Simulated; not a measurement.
# Quasiparticle gap of GaP (zincblende (110) film, 3 layers)

How far does one-shot GW move the LDA gap of GaP (zincblende (110) film, 3 layers)?

Program: an electronic-structure code. Level of theory: LDA, then G0W0 on it, plane waves, PAW. Results are calculated unless marked as measured.

## 1. Starting point

The cell holds 6 atoms: 3 Ga and 3 P. Cell: a = 3.854 Å, b = 5.450 Å, c = 31.600 Å, α = 90.0°, β = 90.0°, γ = 90.0°. It derives from GaP. Vacuum lies along c.

The structure was relaxed with LDA (ions only). The runs that relaxed it are not among those shown. The default PAW set here is soft_2. Its files were made with PBE. The Coulomb interaction is cut off across the vacuum.

## 2. The LDA band structure

The cheap functional maps the bands first; the places of the edges decide which points the dearer methods must see.

This step: DFT, LDA, plane waves, PAW.

input.yaml

```yaml
crystal:
  lattice:
    - [3.8540855109, 0.0, 0.0]
    - [0.0, 5.4505, 0.0]
    - [0.0, 0.0, 31.6]
  atoms:
    - { symbol: Ga, position: [0.0, 0.0376950748, 0.4510098201] }
    - { symbol: P, position: [0.5, 0.2501788372, 0.433708697] }
    - { symbol: Ga, position: [0.5, 0.4601960473, 0.5] }
    - { symbol: P, position: [0.0, 0.7140561288, 0.5] }
    - { symbol: Ga, position: [0.0, 0.0376950748, 0.5489901799] }
    - { symbol: P, position: [0.5, 0.2501788372, 0.566291303] }
  periodic: [true, true, false]
kpoints:
  mp_grid: { grid: [6, 4, 1] }
  band_path:
    path: [[0, 0, 0], [0.5, 0, 0], [0.5, 0.5, 0], [0, 0.5, 0], [0, 0, 0]]
    npoints: 6
hamiltonian:
  xc: lda
scf:
  occupations: { method: fermi_dirac, width: 0.02 }
  n_extra_bands: 6
output:
  eigenvalues: true
  write_density: true
  write_potential: true
  elf: true
  volumetric_format: npy
```

Run with:

```console
dft run input.yaml --threads 3 --pin off --max-ram 64512MiB --backend cuda --events-out ev --progress --plain --runs-dir out --devices 1 --max-vram 24GiB  # rebuilt from the run's record
```

Numbers of over 12 decimals in the logs are rounded to 6 here.

Output:

```text
scf.n_extra_bands = 6 over 27 filled bands (N_el = 54.0): the run solves 33 bands
GPUs: using 1 of 1 available (devices: 1).
Engine: dft, x86_64-unknown-linux-gnu
Pseudopotentials: kind: paw
Pseudopotential: Ga, paw, valence charge 13, recommended cutoff 420 eV (normal), Ga.paw
Pseudopotential: P, paw, valence charge 5, recommended cutoff 420 eV (normal), P.paw
Functional definition: SPW92
  exchange = slater_x
  correlation = pw_c
device memory: the entry about to start is reckoned to put 6.5 GiB on a device that reports 52.5 GiB free (of which the cap on the GPU budget leaves the run 24.0 GiB)
GPU FFT provider: cuFFT
GPU libraries: cuBLAS 13.8.2, cuFFT 12.4.0, cuSOLVER 12.3.4
Crystal: 6 atoms, lattice volume = 663.812 Å³
Basis set: ecut = 420 eV, 12991 PW (Γ)
Bands: 33, of which v1, the nominal top of the filled ones, is band 27 counted from 1 (26 counted from 0)
Symmetry: 4 space group operations
Space group: Pmm2 (ITA 25), of the structure as read, at distance tolerance 8.7e-5 Å
k-points: 12 of 24 (time reversal used)
Non-local potential: Ga, projectors of the file, l = 0: 2, l = 1: 2, l = 2: 3, l = 3: 1
Non-local potential: P, projectors of the file, l = 0: 2, l = 1: 2, l = 2: 2
PAW form: soft (Blöchl's): semilocal exchange-correlation on the pseudo side does not see the compensation charge
PAW frozen core: Ga, regenerated for the run's functional, and the local potential with it (the file was generated under x = pbe(κ = 0.804, μ = 0.219515), c = pbe(β = 0.066725))
PAW frozen core: P, regenerated for the run's functional, and the local potential with it (the file was generated under x = pbe(κ = 0.804, μ = 0.219515), c = pbe(β = 0.066725))
PAW one-centre angular grid: Ga, 590 points (default); XC on 64 Gauss nodes
PAW one-centre angular grid: P, 110 points (default); XC on 64 Gauss nodes
Initial density: superposition of atomic densities (neutral atoms: chi_scale 0, normalization atom), corrected by the library's trained network
Initial wavefunctions: pseudopotential atomic-orbital guess
GPU buffer pool allocated for 233280 grid points (all kernels)
GPU transforms: local potential and band sums: pruned to the plane-wave sphere, on 25×40×216
Functional: x = slater, c = lda
SCF iter   1: F=—  HF=-13298.524043 eV  |F-HF|=—  |Δ(HF+E_count)|=         —  Δρ=2.43e-3  dr2=3.35e-2  ethr=1.77e-3  ⟨swp⟩=12.5  Hψ=2677  notcnv=0
preconditioner: auto → Resta (q_TF=auto, 1.796 Å⁻¹)  ε∞=1.6  [insulator: Δε(μ)=0.260 eV  Ē_g=13.354 eV  σ=0.020 eV  W_gap=1.00  n_scr=58 (ndim 8)  ℏωp=10.6 eV  f_vac=0.760  D(μ)=0.01/eV (n_scr^D=0)  ε∞_Penn≈1.6  vacuum switching on, ρ_ref=1.3e-2 e/Å³]
SCF iter   2: F=—  HF=-13298.514506 eV  |F-HF|=—  |Δ(HF+E_count)|=   9.54e-3  Δρ=1.35e-3  dr2=7.50e-3  ethr=6.21e-5  ⟨swp⟩=4.2  Hψ=937  notcnv=0  defer=17
SCF iter   3: F=—  HF=-13298.513894 eV  |F-HF|=—  |Δ(HF+E_count)|=   6.12e-4  Δρ=4.62e-4  dr2=2.29e-3  ethr=1.39e-5  ⟨swp⟩=3.2  Hψ=901  notcnv=0  defer=17
SCF iter   4: F=—  HF=-13298.513613 eV  |F-HF|=—  |Δ(HF+E_count)|=   2.81e-4  Δρ=1.09e-4  dr2=1.19e-4  ethr=4.24e-6  ⟨swp⟩=2.9  Hψ=761  notcnv=0  defer=17
SCF iter   5: F=—  HF=-13298.513549 eV  |F-HF|=—  |Δ(HF+E_count)|=   6.32e-5  Δρ=3.61e-5  dr2=2.68e-5  ethr=2.21e-7  ⟨swp⟩=2.7  Hψ=648  notcnv=0  defer=17
SCF iter   6: F=—  HF=-13298.513714 eV  |F-HF|=—  |Δ(HF+E_count)|=   1.65e-4  Δρ=1.32e-5  dr2=1.16e-6  ethr=4.96e-8  ⟨swp⟩=3.0  Hψ=766  notcnv=0  defer=17
SCF iter   7: F=—  HF=-13298.513715 eV  |F-HF|=—  |Δ(HF+E_count)|=   4.05e-7  Δρ=3.83e-6  dr2=1.05e-7  ethr=2.14e-9  ⟨swp⟩=2.6  Hψ=715  notcnv=0  defer=17
SCF iter   8: F=-13298.513715 eV  HF=-13298.513715 eV  |F-HF|=4.98e-10  |Δ(HF+E_count)|=   4.11e-8  Δρ=1.20e-6  dr2=7.32e-9  ethr=1.85e-10  ⟨swp⟩=11.8  Hψ=1437  notcnv=0
SCF 1 converged in 8 iterations: F = -13298.513715 eV  dr2 = 7.32e-9
  greatest PAW one-centre occupation: 0.995 electrons in one spin orbital (limit 2), on the Ga atom at site 0 (counted from 0), in its partial waves of l = 2
device memory: the entry about to start is reckoned to put 4.8 GiB on a device that reports 57.9 GiB free (of which the cap on the GPU budget leaves the run 24.0 GiB)
NSCF: frozen V_eff on 25 k-points, pencils in batches of 32, up to order 148
WARN: The output density's exchange-correlation potential varies sharply where the density is thin. Do not read a vacuum level from v_tot or v_xc, or from such a field of the output density. On a cell that repeats whose density bears no net charge and no dipole along the vacuum's axis use v_es (v_loc + v_h of the components); under efield.dipole_correction with no amplitude use v_es + v_field, which holds any externa [...]
SCF converged after 8 iterations
Free energy (F): -13298.513715 eV
Harris-Foulkes:  -13298.513715 eV  (|F-HF|=4.98e-10)
Internal energy: -13298.513695 eV  (E = F + TS)
E sigma→0 (E₀):  -13298.513705 eV
Entropy (-TS):   -0.000020 eV (-0.003 meV/atom)
Fermi energy:    -5.491977 eV
--- Per-component energies (eV) ---
  E_band       = -850.677012
  E_kinetic    = 554.531298
  E_local      = -84786.581554  (includes V_loc(G=0)·N_el)
  E_nonlocal   = 1384.310775
  E_hartree    = 41806.681098
  E_xc         = -386.878665
  E_vxc        = -354.261604  (∫ρ·V_xc dr)
  E_paw        = -7356.004279  (= ΣΔE_a)
  E_vpaw       = -1262.044775  (= ΣTr[D̂ρ^β])
  E_aug_tail   = -0.000356  (compensation charges beyond the density's cutoff)
  E_ewald      = 35479.890495
  E_core_change = 5.537494  (= ΣΔE_core)
  E_smearing   = -0.000020  (= −TS)
  E_closure    = 0.000000  (closes the sum)
  Σ components = -13298.513715   (vs F -13298.513715, Δ=0.00e0)
--- Band table (eV; the first three rows and the last of 12) ---
[... rows of the band table ...]
```

Elapsed: 4.7 s, on 1 × NVIDIA H100 80GB HBM3 (shared by 3 runs) with 3 threads of AMD EPYC 7R13 (Zen 3), shared host; peak memory 1.2 GiB.

Reading the cycles: dr2 is the Hartree energy of the density residual (eV), the measure of convergence; HF is the Harris–Foulkes estimate of the energy, which meets the free energy F at convergence.

Numbers from this step:

| Item | Value |
| --- | --- |
| filled bands | 27 |
| gap | 0.2889 eV |
| valence top at | Γ |
| conduction bottom at | X |
| least direct gap | 0.6325 eV |
| cell height | 31.60 Å |
| thickness between outer atoms | 4.190 Å |
| ionisation potential (top face) | 5.636 eV |
| electron affinity (top face) | 5.348 eV |

The gap is indirect, with the least direct gap 0.34 eV higher.

The electronic bands at the labelled points (eV, zero at the top of the highest nominally filled band):

```tsv
point	band 24	band 25	band 26	band 27	band 28	band 29	band 30	band 31
Γ	-0.88	-0.71	-0.70	0.00	1.68	1.75	2.95	3.21
halfway	-2.09	-1.88	-0.81	-0.47	1.48	2.97	3.28	3.54
X	-1.88	-1.50	-1.33	-0.34	0.29	2.06	3.27	3.29
halfway	-2.28	-1.76	-0.81	-0.32	0.75	2.63	2.72	3.28
S	-2.35	-1.99	-0.53	-0.29	1.07	2.96	3.33	3.62
halfway	-1.39	-1.17	-1.01	-0.37	1.73	3.12	3.27	4.18
Y	-1.15	-0.95	-0.83	-0.14	1.04	2.20	2.73	3.63
halfway	-1.05	-0.86	-0.44	-0.42	1.58	2.29	2.52	3.35
Γ	-0.88	-0.71	-0.70	0.00	1.68	1.75	2.95	3.21
```

The electronic bands as a text plot (rows in eV, shown from -3.0 to 3.2 only):

```
    3.1 |+      +++  +++  ++      ++++      ++++++++            +
    2.8 |+   +++   ++       ++++++++  ++++++        ++      +++++
    2.6 |                     ++++               +++  ++++++
    2.3 | +++        +++    ++                      ++++++++
    2.0 |               ++++                                ++
    1.8 |+++++++                            +++             +++++
    1.5 |       +++                      +++   ++         ++
    1.3 |                             +++        +++  ++++
    1.0 |          ++           ++++++              ++
    0.7 |                     ++
    0.5 |            +++    ++
    0.2 |               ++++
    0.0 |*                                       *****        ***
   -0.3 | ***      **********************   *****     ********
   -0.6 | *********             ******   ***            ********
   -0.8 |****   ***           **      ***      ******************
   -1.1 | ***      **       **           ******  ***********
   -1.3 |            *******             ***************
   -1.6 |    ***     *********        ***      *****    **
   -1.9 |       ************  ***********                 **
   -2.1 |*      **************                 **           *****
   -2.4 | ******              ********
   -2.6 |                         ****
   -2.9 |                             *********
         Γ               X           S               Y          Γ
```

ELF in the cb plane at fractional x = 0.000, with atoms of Ga and P within 0.2 Å of it. It is the smooth field of the valence electrons, not physical close to the nuclei.

Values, 8 rows by 16 columns, each cell a mean:
```
0.00 0.00 0.00 0.00 0.00 0.00 0.05 0.21 0.20 0.56 0.62 0.23 0.21 0.09 0.00 0.00
0.00 0.00 0.00 0.00 0.00 0.00 0.02 0.14 0.48 0.71 0.60 0.58 0.18 0.03 0.00 0.00
0.00 0.00 0.00 0.00 0.00 0.00 0.00 0.03 0.41 0.52 0.39 0.53 0.06 0.00 0.00 0.00
0.00 0.00 0.00 0.00 0.00 0.00 0.00 0.01 0.12 0.59 0.64 0.20 0.01 0.00 0.00 0.00
0.00 0.00 0.00 0.00 0.00 0.00 0.01 0.02 0.03 0.15 0.18 0.04 0.03 0.01 0.00 0.00
0.00 0.00 0.00 0.00 0.00 0.00 0.02 0.09 0.16 0.08 0.07 0.16 0.12 0.02 0.00 0.00
0.00 0.00 0.00 0.00 0.00 0.00 0.04 0.23 0.22 0.17 0.14 0.21 0.26 0.07 0.00 0.00
0.00 0.00 0.00 0.00 0.00 0.00 0.07 0.24 0.08 0.23 0.24 0.09 0.21 0.11 0.01 0.00
```
Columns run along c (16.0 Å, from fractional 0.19 to 0.70 of the cell), rows up along b (5.5 Å). Atoms in or near the plane, at fractional coordinates: Ga at (0.45, 0.04), P at (0.50, 0.71), Ga at (0.55, 0.04).

Valence density in the cb plane at fractional x = 0.000, with atoms of Ga and P within 0.2 Å of it. It is the smooth field of the valence electrons, not physical close to the nuclei.

Ten steps, logarithmic in the rise over the least value, from '0' (0 e/Å³) to '9' (36 e/Å³), each cell a mean:
```
00000000000000000000014542111135521000000000
00000000000000000000001111222211110000000000
00000000000000000000000012222211000000000000
00000000000000000000000012101210000000000000
00000000000000000000000011111210000000000000
00000000000000000000000001122110000000000000
00000000000000000000000000111000000000000000
00000000000000000000000000000000000000000000
00000000000000000000000000000000000000000000
00000000000000000000000000000000000000000000
00000000000000000000001100000001100000000000
00000000000000000000012321000013321000000000
00000000000000000000026862000148841000000000
00000000000000000000027973100159951000000000
```
Columns run along c (16.0 Å, from fractional 0.19 to 0.70 of the cell), rows up along b (5.5 Å). Atoms in or near the plane, at fractional coordinates: Ga at (0.45, 0.04), P at (0.50, 0.71), Ga at (0.55, 0.04).

## 3. The quasiparticle correction

Now the one-shot GW correction: screening in the RPA, then the self-energy of the levels asked for.

This step: G0W0 on LDA, plane waves, PAW.

input.yaml, the sections that differ from step 2:

```yaml
kpoints:
  mp_grid: { grid: [6, 4, 1] }
scf:
  occupations: { method: fixed }
  convergence: { dr2_threshold: 1.0e-10 }
gw:
  n_empty_bands: 700
  ecut_chi: 60.0
  qp_bands: [v2, c2]
  qp_kpoints: band_edges
  screening: { model: contour_deformation }
# crystal, hamiltonian: as in step 2
# output: removed
```

Output:

```text
GPUs: using 1 of 1 available (devices: 1).
[...]
GPU FFT provider: cuFFT
GPU libraries: cuBLAS 13.8.2, cuFFT 12.4.0, cuSOLVER 12.3.4
Crystal: 6 atoms, lattice volume = 663.812 Å³
Basis set: ecut = 420 eV, 12991 PW (Γ)
Bands: 33, of which v1, the nominal top of the filled ones, is band 27 counted from 1 (26 counted from 0)
Symmetry: 4 space group operations
[...]
k-points: 12 of 24 (time reversal used)
[...]
GPU buffer pool allocated for 233280 grid points (all kernels)
[...]
SCF iter   1: F=—  HF=-13298.524038 eV  |F-HF|=—  |Δ(HF+E_count)|=         —  Δρ=2.49e-3  dr2=3.34e-2  ethr=1.77e-3  ⟨swp⟩=7.3  Hψ=1971  notcnv=0  defer=45
[...]
SCF iter  10: F=-13298.513712 eV  HF=-13298.513712 eV  |F-HF|=1.13e-10  |Δ(HF+E_count)|=  1.96e-10  Δρ=8.80e-8  dr2=5.52e-11  ethr=1.00e-12  ⟨swp⟩=16.7  Hψ=2297  notcnv=0
SCF 1 converged in 10 iterations: F = -13298.513712 eV  dr2 = 5.52e-11
[...]
NSCF: frozen V_eff on 12 k-points
the band table was solved once the SCF had ended and its energy, with any forces and stress, was formed, with the checks that follow a solve (2110 applications of the Hamiltonian). They found nothing against the state; the energy, forces and stress were not computed again (output.eigenvalues in the input reference)
[...]
G₀W₀ screening: q 1/12
[... further progress lines ...]
SCF converged after 10 iterations
Free energy (F): -13298.513712 eV
[...]
Internal energy: -13298.513712 eV  (E = F + TS)
E sigma→0 (E₀):  -13298.513712 eV
Fermi energy:    -5.636430 eV
[...]
--- Band table (eV; the first three rows and the last of 12) ---
[... rows of the band table ...]
--- G₀W₀: contour deformation, 8 samples at zero and on the imaginary axis and 2 off it, 24 q-points, 700 empty bands' worth ---
  eigenvalues of the whole cell's RPA ε∞ on this k-mesh (on a slab, of 1 + 4πα/V) = 1.1800, 2.7833, 4.1215; static W/v taken at q = 0 is 0.501134
  gw.qp_kpoints: band_edges: 12 of 12 stored k-points solved, in 1 pass; an edge of the gap read off the rows below is read off those points alone
    ik  band        ε_KS         Σx   Σc(E_QP)       V_xc       Z   E_QP_lin       E_QP  E_QP is
     0    26     -6.3406   -15.7484     1.3100   -14.1689  0.7059    -6.6133    -6.6101  root
     0    27     -5.6364   -16.9158     1.2139   -15.4250  0.7265    -5.9156    -5.9133  root
     0    28     -3.9581    -7.5771    -3.4834   -11.7306  0.7361    -3.2692    -3.2880  root
     0    29     -3.8845    -8.7256    -3.2627   -12.6924  0.7377    -3.1624    -3.1804  root
     1    26     -6.0769   -15.1097     1.4903   -13.2494  0.7048    -6.4529    -6.4469  root
     1    27     -6.0583   -16.6107     1.3427   -14.9735  0.7233    -6.3562    -6.3528  root
     1    28     -4.0525    -8.2177    -3.4170   -12.3413  0.7333    -3.3259    -3.3458  root
     1    29     -3.3472    -9.0550    -3.5483   -13.3967  0.7262    -2.5289    -2.5539  root
     2    26     -6.4690   -16.6228     1.5491   -14.7363  0.7142    -6.8102    -6.8064  root
     2    27     -5.7786   -15.6369     1.3425   -13.9903  0.7116    -6.0862    -6.0827  root
     2    28     -4.5966    -7.6270    -3.3170   -11.6816  0.7420    -3.8377    -3.8591  root
     2    29     -3.4375    -9.3190    -3.4951   -13.6444  0.7327    -2.5780    -2.6072  root
     3    26     -6.2232   -14.6262     1.6351   -12.5674  0.7032    -6.6582    -6.6469  root
     3    27     -6.2035   -15.6826     1.4916   -13.8361  0.7062    -6.5643    -6.5584  root
     3    28     -3.8024    -7.5800    -3.5273   -11.7528  0.7191    -3.1359    -3.1569  root
     3    29     -2.7791    -8.7825    -3.5114   -12.9714  0.7226    -2.0835    -2.1016  root
     4    26     -6.3404   -15.3462     1.4165   -13.5982  0.7062    -6.6769    -6.6719  root
     4    27     -5.9875   -15.2205     1.5508   -13.2814  0.7041    -6.3813    -6.3760  root
     4    28     -3.9033    -7.8499    -3.4181   -11.9180  0.7240    -3.2339    -3.2533  root
     4    29     -2.5617    -7.5585    -3.7141   -11.9857  0.7206    -1.8256    -1.8487  root
     5    26     -6.4577   -15.9260     1.6246   -13.9622  0.6989    -6.8013    -6.7969  root
     5    27     -5.8366   -15.4739     1.5034   -13.6065  0.7069    -6.2056    -6.2005  root
     5    28     -3.9892    -7.9316    -3.4890   -12.1231  0.7269    -3.2637    -3.2867  root
     5    29     -2.6394    -7.9923    -3.8162   -12.5496  0.7159    -1.8724    -1.8982  root
     6    26     -6.7792   -15.1648     1.7696   -13.0161  0.6847    -7.1660    -7.1583  root
     6    27     -6.0162   -14.9846     1.6577   -12.9152  0.6981    -6.4355    -6.4280  root
     6    28     -4.6486    -7.5321    -3.2368   -11.3647  0.7301    -4.0375    -4.0528  root
     6    29     -2.9349    -8.0734    -3.7546   -12.5708  0.7213    -2.1661    -2.1921  root
     7    26     -6.5959   -15.0941     1.5547   -13.1932  0.6952    -6.9474    -6.9421  root
     7    27     -6.0347   -15.0265     1.6825   -12.9347  0.6969    -6.4516    -6.4439  root
     7    28     -4.4898    -7.3843    -3.3082   -11.3014  0.7296    -3.8663    -3.8809  root
     7    29     -2.8347    -8.5097    -3.6253   -12.8905  0.7276    -2.0580    -2.0792  root
     8    26     -6.6642   -14.6724     1.4276   -12.9184  0.6976    -6.9960    -6.9906  root
     8    27     -6.0680   -15.0427     1.7256   -12.9029  0.6960    -6.4908    -6.4820  root
     8    28     -4.0437    -7.8812    -3.3924   -11.9015  0.7189    -3.3989    -3.4158  root
     8    29     -2.7283    -8.7223    -3.7459   -13.2986  0.7263    -1.8688    -1.8978  root
     9    26     -6.9675   -15.0054     2.0918   -12.5111  0.6604    -7.3801    -7.3702  root
     9    27     -5.9801   -15.0875     1.7091   -12.9689  0.6954    -6.3965    -6.3897  root
     9    28     -5.3476    -7.0012    -3.1594   -10.7331  0.7410    -4.7641    -4.7752  root
     9    29     -3.5794    -7.9346    -3.5597   -12.2191  0.7311    -2.8341    -2.8547  root
    10    26     -6.4460   -15.3247     1.6353   -13.3236  0.6965    -6.8173    -6.8117  root
    10    27     -5.9554   -15.1655     1.6876   -13.0701  0.6971    -6.3696    -6.3633  root
    10    28     -4.8893    -7.3031    -3.3333   -11.2577  0.7349    -4.2534    -4.2681  root
    10    29     -3.0104    -7.5643    -3.6877   -11.9596  0.7263    -2.2841    -2.3027  root
    11    26     -6.1687   -15.3573     1.4509   -13.5554  0.7077    -6.5247    -6.5196  root
    11    27     -5.9271   -15.2425     1.6722   -13.1657  0.6979    -6.3377    -6.3317  root
    11    28     -4.5662    -7.5205    -3.3419   -11.5370  0.7327    -3.8718    -3.8915  root
    11    29     -2.6776    -8.1146    -3.9496   -12.8172  0.7233    -1.9061    -1.9247  root
```

Wall time 59 s (1 × NVIDIA H100 80GB HBM3 (shared by 3 runs) with 3 threads); peak memory 4.4 GiB.

This step gave:

```
bands summed                                 : 727
plane waves in the screening matrix          : 717
q-points in the mesh                         : 24
G0W0 gap on the mesh                         : 1.138 eV
k of the valence top                         : 0, 0, 0
k of the conduction bottom                   : -0.5, 0, 0
starting gap on the mesh                     : 0.2888 eV
Z at the valence top                         : 0.7265
Z at the conduction bottom                   : 0.7410
least direct G0W0 gap on the computed points : 1.614 eV
```

The gap on the mesh goes from 0.29 eV to 1.14 eV, a correction of +0.85 eV. Between the two edge states, bare exchange in place of the xc potential would open the gap by 5.22 eV, and correlation takes back 4.37 eV.

(Part 1 of 2 ends here.)

[Paths, hosts, dates, memory and timing lines, banners, echoed tables and standing remarks are left out of the program output.]

[Logs are printed without paths, hosts, clocks, repeated set-up lines and the standing remarks that a program may print on its own settings, such as how far it seeks lower states.]

[Runs of the session that timed out or met a known fault of the program may be left out.]

[Cells called generated may have been cut or substituted from an entry of the Crystallography Open Database or the Materials Project.]

[Hosts, paths, dates, database ids (printed as entryN), source tags and the programs' standing remarks are cut or masked in the printed files.]
